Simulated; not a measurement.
# Moving the knobs of a GW run on TeMoS (2H monolayer (Janus))

A base run on TeMoS (2H monolayer (Janus)), then changed inputs.

Method: G0W0 on PBE, plane waves, PAW.

In doubt: GW ran without a cut-off Coulomb interaction for the vacuum (step 4), so the values of those runs are not to be relied on.

### Step 1. The starting structure

The cell holds 3 atoms: 1 Mo, 1 S and 1 Te. Cell: a = 3.367 Å, b = 3.367 Å, c = 30.000 Å, α = 90.0°, β = 90.0°, γ = 120.0°. Vacuum lies along c.

The structure was relaxed with PBE. The runs that relaxed it are not among those shown. Spin-orbit coupling is left out unless a step names it. The default PAW set here is soft_2. Its files were made with PBE. The Coulomb interaction is cut off across the vacuum.

### Step 2. The base run: 6×6×1 mesh, 358 empty bands, screening to 66 eV

Now the one-shot GW correction: screening in the RPA, then the self-energy of the levels asked for.

input.yaml reads:

```yaml
crystal:
  lattice:
    - [3.3671754282, 0.0, 0.0]
    - [-1.6835877141, 2.9160594598, 0.0]
    - [0.0, 0.0, 30.0]
  atoms:
    - { symbol: Mo, position: [0.3333333333, 0.6666666667, 0.5072013274] }
    - { symbol: S, position: [0.6666666667, 0.3333333333, 0.5562519844] }
    - { symbol: Te, position: [0.6666666667, 0.3333333333, 0.4437480156] }
  periodic: [true, true, false]
kpoints:
  mp_grid: { grid: [6, 6, 1] }
hamiltonian:
  xc: pbe
scf:
  occupations: { method: fixed }
gw:
  n_empty_bands: 358
  ecut_chi: 66.0
  qp_bands: [v2, c2]
  qp_kpoints: band_edges
  screening: { model: contour_deformation }
```

Command:

```
$ dft run input.yaml --threads 3 --pin off --max-ram 92160MiB --backend cuda --events-out ev --progress --plain --runs-dir out --devices 1 --max-vram 13GiB
```

Numbers of over 12 decimals in the logs are rounded to 6 here.

The log of the run:

```text
GPUs: using 1 of 1 available (devices: 1).
Engine: dft, x86_64-unknown-linux-gnu
Pseudopotentials: kind: paw
Pseudopotential: Mo, paw, valence charge 14, recommended cutoff 420 eV (normal), Mo.paw
Pseudopotential: S, paw, valence charge 6, recommended cutoff 420 eV (normal), S.paw
Pseudopotential: Te, paw, valence charge 16, recommended cutoff 420 eV (normal), Te.paw
Functional definition: PBE
  parameter kappa = 0.804
  parameter beta = 0.066725
  exchange = pbe_x(kappa = kappa, mu = beta*pi^2/3)
  correlation = pbe_c(beta = beta)
device memory: the entry about to start is reckoned to put 2.4 GiB on a device that reports 38.0 GiB free (of which the cap on the GPU budget leaves the run 13.0 GiB)
GPU FFT provider: cuFFT
GPU libraries: cuBLAS 13.8.2, cuFFT 12.4.0, cuSOLVER 12.3.4
Crystal: 3 atoms, lattice volume = 294.567 Å³
Basis set: ecut = 420 eV, 5825 PW (Γ)
Bands: 22, of which v1, the nominal top of the filled ones, is band 18 counted from 1 (17 counted from 0)
Symmetry: 6 space group operations
Space group: P3m1 (ITA 156), of the structure as read, at distance tolerance 6.7e-5 Å
k-points: 7 of 36 (time reversal used)
Non-local potential: Mo, projectors of the file, l = 0: 3, l = 1: 2, l = 2: 2, l = 3: 1
Non-local potential: S, projectors of the file, l = 0: 2, l = 1: 2, l = 2: 2
Non-local potential: Te, projectors of the file, l = 0: 2, l = 1: 2, l = 2: 2, l = 3: 2
PAW form: soft (Blöchl's): semilocal exchange-correlation on the pseudo side does not see the compensation charge
PAW one-centre angular grid: Mo, 590 points (default); XC on 64 Gauss nodes
PAW one-centre angular grid: S, 110 points (default); XC on 64 Gauss nodes
PAW one-centre angular grid: Te, 590 points (default); XC on 64 Gauss nodes
Initial density: superposition of atomic densities (neutral atoms: chi_scale 0, normalization atom), corrected by the library's trained network
Initial wavefunctions: pseudopotential atomic-orbital guess
GPU buffer pool allocated for 124416 grid points (all kernels)
GPU transforms: local potential and band sums: pruned to the plane-wave sphere, on 24×24×216
Functional: x = pbe(κ = 0.804, μ = 0.219515), c = pbe(β = 0.066725)
SCF iter   1: F=—  HF=-12839.561710 eV  |F-HF|=—  |Δ(HF+E_count)|=         —  Δρ=2.62e-3  dr2=2.56e-2  ethr=1.77e-3  ⟨swp⟩=7.7  Hψ=859  notcnv=0  defer=13
preconditioner: auto → Resta (q_TF=auto, 1.922 Å⁻¹)  ε∞=2.6  [insulator: Δε(μ)=0.997 eV  Ē_g=7.286 eV  n_scr=18 (ndim 8)  ℏωp=9.2 eV  f_vac=0.755  ε∞_Penn≈2.6  vacuum switching on, ρ_ref=3.9e-3 e/Å³]
SCF iter   2: F=—  HF=-12839.570570 eV  |F-HF|=—  |Δ(HF+E_count)|=   8.86e-3  Δρ=1.74e-3  dr2=5.66e-2  ethr=7.12e-5  ⟨swp⟩=4.7  Hψ=406  notcnv=0  defer=14
[...]
NSCF: frozen V_eff on 7 k-points
G₀W₀ screening: q 1/7
[... further progress lines ...]
SCF converged after 8 iterations
Free energy (F): -12839.568852 eV
Harris-Foulkes:  -12839.568851 eV  (|F-HF|=2.47e-7)
Internal energy: -12839.568852 eV  (E = F + TS)
E sigma→0 (E₀):  -12839.568852 eV
Fermi energy:    -5.111992 eV
--- Per-component energies (eV) ---
  E_band       = -974.192517
  E_kinetic    = 728.696105
  E_local      = -73001.203466  (includes V_loc(G=0)·N_el)
  E_nonlocal   = -138.679043
  E_hartree    = 36193.441094
  E_xc         = -404.999527
  E_vxc        = -420.761407  (∫ρ·V_xc dr)
  E_paw        = -8464.142027  (= ΣΔE_a)
  E_vpaw       = -529.114754  (= ΣTr[D̂ρ^β])
  E_aug_tail   = -0.000132  (compensation charges beyond the density's cutoff)
  E_ewald      = 32247.318145
  E_smearing   = -0.000000  (= −TS)
  E_closure    = 0.000000  (closes the sum)
  Σ components = -12839.568852   (vs F -12839.568852, Δ=0.00e0)
--- Band table (eV; the first three rows and the last of 7) ---
  k-point 0: bands = [... 14 lower, -7.6490, -6.1738, -6.1738, -5.1120, -2.6679, -2.6679, -1.6365, -1.6365]
  k-point 1: bands = [... 14 lower, -7.6483, -6.6584, -6.3894, -5.3689, -3.3034, -2.7961, -2.7013, -1.8573]
  k-point 2: bands = [... 14 lower, -8.0103, -7.1368, -6.1223, -6.0633, -3.7977, -3.3847, -2.2434, -1.5471]
  k-point 6: bands = [... 14 lower, -8.6002, -8.2792, -7.2280, -5.5130, -4.1124, -3.0357, -2.3796, -1.0900]
--- G₀W₀: contour deformation, 7 samples at zero and on the imaginary axis and 1 off it, 36 q-points, 358 empty bands' worth ---
  eigenvalues of the whole cell's RPA ε∞ on this k-mesh (on a slab, of 1 + 4πα/V) = 1.1834, 4.8806, 4.8806; static W/v taken at q = 0 is 0.416555
  bands read: the sum over 376 bands ends inside a degenerate multiplet in 1 slot, whose members it reads at an even weight; the widest, k=0: bands 376 to 377 (counted from 1) at 1/2 each
  gw.qp_kpoints: band_edges: 7 of 7 stored k-points solved, in 1 pass; an edge of the gap read off the rows below is read off those points alone
    ik  band        ε_KS         Σx   Σc(E_QP)       V_xc       Z   E_QP_lin       E_QP  E_QP is
     0    17     -6.1738   -19.8415     1.0354   -18.9412  0.6988    -6.0393    -6.0387  root
     0    18     -5.1120   -17.9993     0.8445   -17.1634  0.6996    -5.1034    -5.1034  root
     0    19     -2.6679   -13.7931    -3.9020   -18.3473  0.6900    -1.9941    -2.0157  root
     0    20     -2.6679   -13.7931    -3.9020   -18.3473  0.6900    -1.9941    -2.0157  root
     1    17     -6.3894   -19.4558     1.1897   -18.3473  0.6947    -6.3085    -6.3083  root
     1    18     -5.3689   -18.4772     1.1023   -17.3869  0.6972    -5.3569    -5.3569  root
     1    19     -3.3034   -12.9044    -3.6134   -17.0863  0.7132    -2.7190    -2.7349  root
     1    20     -2.7961   -13.4857    -4.0656   -18.1992  0.6955    -2.1273    -2.1481  root
[...]
6    17     -7.2280   -18.9091     2.3030   -16.4615  0.6869    -7.3733    -7.3726  root
     6    18     -5.5130   -18.3779     0.4149   -18.0759  0.7006    -5.4005    -5.4002  root
     6    19     -4.1124   -15.6413    -3.6163   -19.9679  0.6926    -3.3807    -3.4021  root
     6    20     -3.0357   -13.3629    -3.9268   -17.9336  0.7023    -2.3709    -2.3919  root
```

Run time: 42 s. Hardware: 1 × NVIDIA H100 80GB HBM3 (shared by 6 runs) with 3 threads of AMD EPYC 7R13 (Zen 3), shared host; peak memory 1.6 GiB; 46 s of CPU time.

This step gave:

- bands summed: 376
- plane waves in the screening matrix: 351
- q-points in the mesh: 36
- G0W0 gap on the mesh: 1.701 eV
- k of the valence top: 0, 0, 0
- k of the conduction bottom: 0.3333, 0.3333, 0
- starting gap on the mesh: 0.9995 eV
- Z at the valence top: 0.6996
- Z at the conduction bottom: 0.6926
- least direct G0W0 gap on the computed points: 1.998 eV

The gap on the mesh goes from 1.00 eV to 1.70 eV, a correction of +0.70 eV. Between the two edge states, bare exchange in place of the xc potential would open the gap by 5.16 eV, and correlation takes back 4.46 eV.

### Step 3. Variant: taller cell

The cell differs from the one that the last finished run ended in (c 30.000 → 42.000 Å).

input.yaml reads:

```yaml
crystal:
  lattice:
    - [3.3671754282, 0.0, 0.0]
    - [-1.6835877141, 2.9160594598, 0.0]
    - [0.0, 0.0, 42.0]
  atoms:
    - { symbol: Mo, position: [0.3333333333, 0.6666666667, 0.5051438053] }
    - { symbol: S, position: [0.6666666667, 0.3333333333, 0.5401799888] }
    - { symbol: Te, position: [0.6666666667, 0.3333333333, 0.4598200112] }
  periodic: [true, true, false]
kpoints:
  mp_grid: { grid: [6, 6, 1] }
hamiltonian:
  xc: pbe
scf:
  occupations: { method: fixed }
gw:
  n_empty_bands: 502
  ecut_chi: 66.0
  qp_bands: [v2, c2]
  qp_kpoints: band_edges
  screening: { model: contour_deformation }
```

The log of the run:

```text
GPUs: using 1 of 1 available (devices: 1).
[...]
GPU FFT provider: cuFFT
GPU libraries: cuBLAS 13.8.2, cuFFT 12.4.0, cuSOLVER 12.3.4
Crystal: 3 atoms, lattice volume = 412.393 Å³
Basis set: ecut = 420 eV, 8121 PW (Γ)
Bands: 22, of which v1, the nominal top of the filled ones, is band 18 counted from 1 (17 counted from 0)
Symmetry: 6 space group operations
[...]
k-points: 7 of 36 (time reversal used)
[...]
GPU buffer pool allocated for 165888 grid points (all kernels)
[...]
SCF iter   1: F=—  HF=-12839.562376 eV  |F-HF|=—  |Δ(HF+E_count)|=         —  Δρ=2.21e-3  dr2=2.53e-2  ethr=1.77e-3  ⟨swp⟩=8.1  Hψ=858  notcnv=0  defer=13
[...]
SCF iter   8: F=-12839.568906 eV  HF=-12839.568905 eV  |F-HF|=2.68e-7  |Δ(HF+E_count)|=   2.60e-7  Δρ=3.94e-6  dr2=6.44e-8  ethr=2.78e-10  ⟨swp⟩=11.1  Hψ=1012  notcnv=0
SCF 1 converged in 8 iterations: F = -12839.568906 eV  dr2 = 6.44e-8
[...]
NSCF: frozen V_eff on 7 k-points
[...]
G₀W₀ screening: q 1/7
[... further progress lines ...]
SCF converged after 8 iterations
Free energy (F): -12839.568906 eV
[...]
Internal energy: -12839.568906 eV  (E = F + TS)
E sigma→0 (E₀):  -12839.568906 eV
Fermi energy:    -5.111712 eV
[...]
--- Band table (eV; the first three rows and the last of 7) ---
  k-point 0: bands = [... 14 lower, -7.6488, -6.1735, -6.1735, -5.1117, -2.6676, -2.6676, -1.6362, -1.6362]
  k-point 1: bands = [... 14 lower, -7.6480, -6.6581, -6.3891, -5.3686, -3.3031, -2.7958, -2.7010, -1.8570]
  k-point 2: bands = [... 14 lower, -8.0100, -7.1365, -6.1220, -6.0630, -3.7974, -3.3844, -2.2431, -1.5468]
  k-point 6: bands = [... 14 lower, -8.5999, -8.2790, -7.2277, -5.5127, -4.1121, -3.0354, -2.3793, -1.0897]
[...]
0    17     -6.1735   -19.8414     1.0334   -18.9412  0.6988    -6.0410    -6.0404  root
     0    18     -5.1117   -17.9993     0.8427   -17.1635  0.6995    -5.1049    -5.1049  root
     0    19     -2.6676   -13.7931    -3.9042   -18.3473  0.6900    -1.9962    -2.0176  root
     0    20     -2.6676   -13.7931    -3.9042   -18.3473  0.6900    -1.9962    -2.0176  root
     1    17     -6.3891   -19.4558     1.1877   -18.3473  0.6947    -6.3102    -6.3100  root
     1    18     -5.3686   -18.4772     1.1004   -17.3870  0.6972    -5.3585    -5.3585  root
     1    19     -3.3031   -12.9042    -3.6158   -17.0861  0.7132    -2.7213    -2.7370  root
     1    20     -2.7958   -13.4857    -4.0677   -18.1992  0.6955    -2.1293    -2.1499  root
[...]
6    17     -7.2277   -18.9091     2.3018   -16.4615  0.6869    -7.3742    -7.3734  root
     6    18     -5.5127   -18.3779     0.4124   -18.0758  0.7006    -5.4027    -5.4023  root
     6    19     -4.1121   -15.6413    -3.6189   -19.9679  0.6926    -3.3832    -3.4044  root
     6    20     -3.0354   -13.3629    -3.9287   -17.9335  0.7023    -2.3727    -2.3935  root
```

Wall time 40 s (1 × NVIDIA H100 80GB HBM3 (shared by 6 runs) with 3 threads); peak memory 2 GiB.

The G0W0 gap on the mesh is 1.701 eV.

Against the base:

```tsv
setting	base	variant
empty bands	358	502
cell height (Å)	30.0	42.0
```

```tsv
quantity	variant	base
starting gap on the mesh	1.000	1.000
G0W0 gap on the mesh	1.701	1.701
least direct G0W0 gap on the computed points	1.998	1.998
Z at the valence top	0.700	0.700
Z at the conduction bottom	0.693	0.693
```

### Step 4. Variant: repeated sheets, Coulomb interaction not cut

The cell differs from the one that the last finished run ended in (c 42.000 → 27.400 Å).

input.yaml reads:

```yaml
crystal:
  lattice:
    - [3.3671754282, 0.0, 0.0]
    - [-1.6835877141, 2.9160594598, 0.0]
    - [0.0, 0.0, 27.4]
  atoms:
    - { symbol: Mo, position: [0.3333333333, 0.6666666667, 0.507884665] }
    - { symbol: S, position: [0.6666666667, 0.3333333333, 0.5615897639] }
    - { symbol: Te, position: [0.6666666667, 0.3333333333, 0.4384102361] }
  periodic: [true, true, true]
kpoints:
  mp_grid: { grid: [6, 6, 1] }
hamiltonian:
  xc: pbe
scf:
  occupations: { method: fixed }
gw:
  n_empty_bands: 327
  ecut_chi: 66.0
  qp_bands: [v2, c2]
  qp_kpoints: band_edges
  screening: { model: contour_deformation }
```

The log of the run:

```text
GPUs: using 1 of 1 available (devices: 1).
[...]
GPU FFT provider: cuFFT
GPU libraries: cuBLAS 13.8.2, cuFFT 12.4.0, cuSOLVER 12.3.4
Crystal: 3 atoms, lattice volume = 269.037 Å³
Basis set: ecut = 420 eV, 5299 PW (Γ)
Bands: 22, of which v1, the nominal top of the filled ones, is band 18 counted from 1 (17 counted from 0)
Symmetry: 6 space group operations
[...]
k-points: 7 of 36 (time reversal used)
[...]
GPU buffer pool allocated for 110592 grid points (all kernels)
[...]
SCF iter   1: F=—  HF=-12839.565750 eV  |F-HF|=—  |Δ(HF+E_count)|=         —  Δρ=2.67e-3  dr2=1.52e-2  ethr=1.77e-3  ⟨swp⟩=6.0  Hψ=672  notcnv=0  defer=13
[...]
SCF iter   9: F=-12839.571543 eV  HF=-12839.571543 eV  |F-HF|=3.58e-8  |Δ(HF+E_count)|=   1.87e-7  Δρ=1.81e-6  dr2=9.81e-9  ethr=2.78e-10  ⟨swp⟩=7.7  Hψ=630  notcnv=0
SCF 1 converged in 9 iterations: F = -12839.571543 eV  dr2 = 9.81e-9
[...]
G₀W₀ screening: q 1/7
[... further progress lines ...]
SCF converged after 9 iterations
Free energy (F): -12839.571543 eV
[...]
Internal energy: -12839.571543 eV  (E = F + TS)
E sigma→0 (E₀):  -12839.571543 eV
Fermi energy:    -1.094718 eV
[...]
--- Band table (eV; the first three rows and the last of 7) ---
  k-point 0: bands = [... 14 lower, -3.6167, -2.1477, -2.1477, -1.0947, 1.3543, 1.3543, 2.3935, 2.3935]
  k-point 1: bands = [... 14 lower, -3.6213, -2.6273, -2.3625, -1.3494, 0.7271, 1.2239, 1.3225, 2.1710]
  k-point 2: bands = [... 14 lower, -3.9872, -3.1068, -2.0952, -2.0419, 0.2323, 0.6412, 1.7809, 2.4790]
  k-point 6: bands = [... 14 lower, -4.5756, -4.2569, -3.2024, -1.4861, -0.0863, 0.9909, 1.6471, 2.9378]
[...]
0    17     -2.1477   -19.8589     1.0977   -18.9420  0.6994    -1.9678    -1.9668  root
     0    18     -1.0947   -18.0081     0.9028   -17.1535  0.7003    -1.0464    -1.0464  root
     0    19      1.3543   -13.7836    -3.9237   -18.3497  0.6908     2.0169     1.9967  root
     0    20      1.3543   -13.7836    -3.9237   -18.3497  0.6908     2.0169     1.9967  root
     1    17     -2.3625   -19.4745     1.2512   -18.3496  0.6955    -2.2369    -2.2363  root
     1    18     -1.3494   -18.4883     1.1580   -17.3842  0.6979    -1.2955    -1.2954  root
     1    19      0.7271   -12.9000    -3.6392   -17.1032  0.7137     1.3061     1.2911  root
     1    20      1.2239   -13.4568    -4.0827   -18.1790  0.6962     1.8823     1.8633  root
[...]
6    17     -3.2024   -18.9285     2.3570   -16.4606  0.6874    -3.3137    -3.3134  root
     6    18     -1.4861   -18.3929     0.4723   -18.0797  0.7013    -1.3277    -1.3271  root
     6    19     -0.0863   -15.6366    -3.6308   -19.9675  0.6933     0.6333     0.6138  root
     6    20      0.9909   -13.3472    -3.9494   -17.9368  0.7033     1.6511     1.6311  root
```

It took 42 s on 1 × NVIDIA H100 80GB HBM3 (shared by 6 runs) with 3 threads; peak memory 1.5 GiB.

Against the base:

```tsv
setting	base	variant
empty bands	358	327
cell height (Å)	30.0	27.4
Coulomb cut-off	across the vacuum	none
```

```tsv
quantity	variant	base
starting gap on the mesh	1.008	1.000
G0W0 gap on the mesh	1.660	1.701
least direct G0W0 gap on the computed points	1.941	1.998
Z at the valence top	0.700	0.700
Z at the conduction bottom	0.693	0.693
```

### Step 5. Outcome

| Item | Value |
| --- | --- |
| base | 1.70 eV, 42 s |
| taller cell | 1.70 eV, 40 s |
| repeated sheets, Coulomb interaction not cut | 1.66 eV, 42 s |

In words: Taller cell: the gap moves by −0.001 eV. The variant differs from the base in empty bands and cell height together, so the change can't be laid to one of them. Repeated sheets, Coulomb interaction not cut: the gap moves by −0.04 eV; such settings are too crude to quote. The variant differs from the base in empty bands, cell height and Coulomb cut-off together, so the change can't be laid to one of them. All runs here use a coarse mesh and modest cutoffs; they test settings and are not final values. The mesh in the plane is coarse for a sheet; gap and any exciton binding can still move on denser ones. The many-body steps are scalar-relativistic: spin-orbit coupling is not in them.

[Paths, hosts, dates, memory and timing lines, banners, echoed tables and standing remarks are left out of the program output.]

[Logs are printed without paths, hosts, clocks, repeated set-up lines and the standing remarks that a program may print on its own settings, such as how far it seeks lower states.]

[Runs of the session that timed out or met a known fault of the program may be left out.]

[Cells called generated may have been cut or substituted from an entry of the Crystallography Open Database or the Materials Project.]

[Hosts, paths, dates, database ids (printed as entryN), source tags and the programs' standing remarks are cut or masked in the printed files.]
